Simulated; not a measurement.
# Lattice dynamics of NaCl(001) slab, 2 layers, part 2 of 2

How does NaCl(001) slab, 2 layers vibrate, and is this structure a minimum?

DFT PBEsol, scalar-relativistic, plane waves, PAW; PAW set soft_1.

So far. Step 3 (Tight relaxation): The largest force component left is 0.45 meV/Å, within the tolerances set.

## (4) Modes at Γ (continued)

Without the LO-TO term. Patterns of degenerate modes are one choice out of their space. Modes at Γ, with each element's share of the kinetic energy:

| mode | frequency (cm⁻¹) | symmetry | Cl % | Na % |
| --- | --- | --- | --- | --- |
| 1 | 0.0 | acoustic | 61 | 39 |
| 2 | 0.0 | acoustic | 61 | 39 |
| 3 | 0.0 | acoustic | 61 | 39 |
| 4 | 65.0 | Eg | 60 | 40 |
| 5 | 65.0 | Eg | 60 | 40 |
| 6 | 132.7 | A1g | 98 | 2 |
| 7 | 143.9 | A1g | 2 | 98 |
| 8 | 191.8 | Eu | 39 | 61 |
| 9 | 191.8 | Eu | 39 | 61 |
| 10 | 195.7 | Eg | 40 | 60 |
| 11 | 195.7 | Eg | 40 | 60 |
| 12 | 210.1 | A2u | 39 | 61 |

Displacements in mode 4 (65.0 cm⁻¹), the largest set to 1:
```
Cl1  0.99  0.00  0.00
Cl2 -0.99  0.00  0.00
Na3  1.00  0.00  0.00
Na4 -1.00  0.00  0.00
```

Displacements in mode 8 (191.8 cm⁻¹), the largest set to 1:
```
Cl1 -0.65  0.00  0.00
Cl2 -0.65  0.00  0.00
Na3  1.00  0.00  0.00
Na4  1.00  0.00  0.00
```

High-frequency dielectric tensor, averaged over the cell of height 29.4 Å or as lengthened by the program, vacuum included. Tensor:

|  | x | y | z |
| --- | --- | --- | --- |
| x | 1.313 | 0 | 0 |
| y | 0 | 1.313 | 0 |
| z | 0 | 0 | 1.127 |

Born charge (rows field, columns displacement) (e), principal values of the symmetric part by kind of site:

| atom | atoms with these values | low | middle | high | mean |
| --- | --- | --- | --- | --- | --- |
| Cl1 | 2 | -1.12 | -1.12 | -0.40 | -0.88 |
| Na3 | 2 | 0.40 | 1.12 | 1.12 | 0.88 |

In full for Cl1:

```
-1.12  0.00  0.00
 0.00 -1.12  0.00
 0.00  0.00 -0.40
```

Transverse modes. Infrared lines, with heights relative to the strongest:

| position (cm⁻¹) | label | relative intensity |
| --- | --- | --- |
| 65 | Eg | 0.0 |
| 133 | A1g | 0.0 |
| 144 | A1g | 0.0 |
| 192 | Eu | 100 |
| 196 | Eg | 0.0 |
| 210 | A2u | 6.4 |

Before it was imposed, the acoustic sum rule was missed by 7.7e-4 eV/Å² and the charge sum rule by 1.8e-5 e. Small misses are needed for a sound result but don't prove that mesh and cutoff are converged. The lowest optical mode is real, 65.0 cm⁻¹.

## (5) The dispersion

Stability and thermal properties need the whole zone. Linear response on a 4×4×1 q mesh gives force constants as far as a supercell of that size would, and the tensors from the zone-centre run are typed in so that the long-range dipole term is interpolated apart.

This step: DFT PBEsol, scalar-relativistic, plane waves, PAW.

Input file input.yaml:

```yaml
crystal:
  lattice:
    - [2.7406495388, 2.7406495388, 0.0]
    - [-2.7406495388, 2.7406495388, 0.0]
    - [0.0, 0.0, 29.44001984]
  atoms:
    - { symbol: Cl, position: [0.5, 0.5, 0.2188146238] }
    - { symbol: Cl, position: [0.0, 0.0, 0.3185491445] }
    - { symbol: Na, position: [0.0, 0.0, 0.2239426687] }
    - { symbol: Na, position: [0.5, 0.5, 0.3134210996] }
  periodic: [true, true, false]
kpoints:
  mp_grid: { grid: [8, 8, 1] }
hamiltonian:
  xc: pbesol
  pseudopotentials: { kind: paw, paw: { folder: soft_1 }, xc_functional: pbe }
scf:
  occupations: { method: fixed }
output:
  eigenvalues: true
phonons:
  method: dfpt
  qmesh: [4, 4, 1]
  temperatures: { t_max: 1000, t_step: 50 }
  qpath:
    path: [[0.0, 0.0, 0.0], [0.0, 0.5, 0.0], [0.5, 0.5, 0.0], [0.0, 0.0, 0.0]]
    npoints: 10
  non_analytic_term:
    high_frequency_dielectric_tensor: [[1.313, 0.0, 0.0], [0.0, 1.313, 0.0], [0.0, 0.0, 1.1275]]
    born_effective_charges:
      - { species: Cl, tensor: [[-1.1229, 0.0, 0.0], [0.0, -1.1229, 0.0], [0.0, 0.0, -0.4012]] }
      - { species: Cl, tensor: [[-1.1229, 0.0, 0.0], [0.0, -1.1229, 0.0], [0.0, 0.0, -0.4012]] }
      - { species: Na, tensor: [[1.1229, 0.0, 0.0], [0.0, 1.1229, 0.0], [0.0, 0.0, 0.4012]] }
      - { species: Na, tensor: [[1.1229, 0.0, 0.0], [0.0, 1.1229, 0.0], [0.0, 0.0, 0.4012]] }
    source: "zone-centre run at this cell"
```

On the command line:

```
$ dft run input.yaml --threads 4 --pin off --max-ram 16384MiB --backend cpu --events-out ev --progress --plain --runs-dir out
```

The job ended after 0.09 s (4 threads of Arm Neoverse V1, shared host; peak memory 0.093 GiB).

The program refused the input before any cycle.

The program's message: “Error: invalid value for `phonons.non_analytic_term`: in a vacuum only a neutral sheet or wire takes such a term, with phonons.isolated: true”

## (6) The dispersion

input.yaml: that of step 5 with these lines changed.

```diff
@@ -21,3 +21,3 @@
 phonons:
-  method: dfpt
+  method: fd
   qmesh: [4, 4, 1]
```

Wall time 0.12 s (4 threads); peak memory 0.095 GiB.

The input was rejected at the start.

The program's message: “Error: invalid value for `phonons.non_analytic_term`: in a vacuum only a neutral sheet or wire takes such a term, with phonons.isolated: true”

## (7) Phonons on a q mesh

Stability and thermal properties need the whole zone. Linear response on a 4×4×1 q mesh gives force constants as far as a supercell of that size would.

This step: DFT PBEsol, scalar-relativistic, plane waves, PAW; PAW set soft_1.

input.yaml, the sections that differ from step 6:

```yaml
phonons:
  method: dfpt
  dielectric: false
  qmesh: [4, 4, 1]
  temperatures: { t_max: 1000, t_step: 50 }
  qpath:
    path: [[0.0, 0.0, 0.0], [0.0, 0.5, 0.0], [0.5, 0.5, 0.0], [0.0, 0.0, 0.0]]
    npoints: 10
# crystal, kpoints, hamiltonian, scf, output: as in step 6
```

Elapsed: 7.4 min, on 4 threads; peak memory 1.8 GiB; 29 min of CPU time.

Symmetry leaves 6 wavevectors to solve. The lowest mode among them, the acoustic zeros apart, lies at q = (0, 0.25, 0) and is real, 33.5 cm⁻¹.

## (8) Results

```json
{
  "space group after relaxation (within 0.01 Å)": "P4/nmm",
  "area per atom": "3.76 Å²",
  "gap on the k-mesh": "5.21 eV",
  "highest optical mode at the zone centre (no LO-TO term)": "210 cm⁻¹",
  "lowest optical zone-centre mode": "65.0 cm⁻¹",
  "largest Born charge (third of the trace)": "-0.882 e",
  "lowest mode on the q mesh (acoustic modes at Γ apart)": "33.5 cm⁻¹",
  "highest frequency on the path or at a solved wavevector": "252 cm⁻¹",
  "zero-point energy per atom": "26.2 meV",
  "heat capacity at 300 K": "23.8 J/(mol atoms K)",
  "vibrational entropy at 300 K": "37.6 J/(mol atoms K)",
  "imaginary modes on the 4×4×1 q mesh": "none"
}
```

What this shows: The structure is a minimum as far as tested: no mode is imaginary at the 6 irreducible wavevectors of the 4×4×1 mesh, and the softest away from the acoustic zeros lies at 33 cm⁻¹. Without the field, the optical modes at Γ span 65 to 210 cm⁻¹. The strongest infrared line is at 192 cm⁻¹. In a sheet or slab the interpolated bending branch near Γ is rough, since the rotational sum rule isn't imposed. The interpolation holds no dipole term, so the longitudinal optical branches lack the steep rise from Γ that a polar sheet shows. Dielectric tensors refer to the cell with its vacuum. The PAW files were made for PBE and serve the other functionals too. The starting cell was built on a prototype and not taken from a measurement. These are harmonic frequencies at zero temperature: anharmonic shifts, linewidths and thermal expansion are left out.

[Logs are printed without paths, hosts, clocks, repeated set-up lines and the standing remarks that a program may print on its own settings, such as how far it seeks lower states.]

[Hosts, paths, dates, database ids (printed as entryN), source tags and the programs' standing remarks are cut or masked in the printed files.]
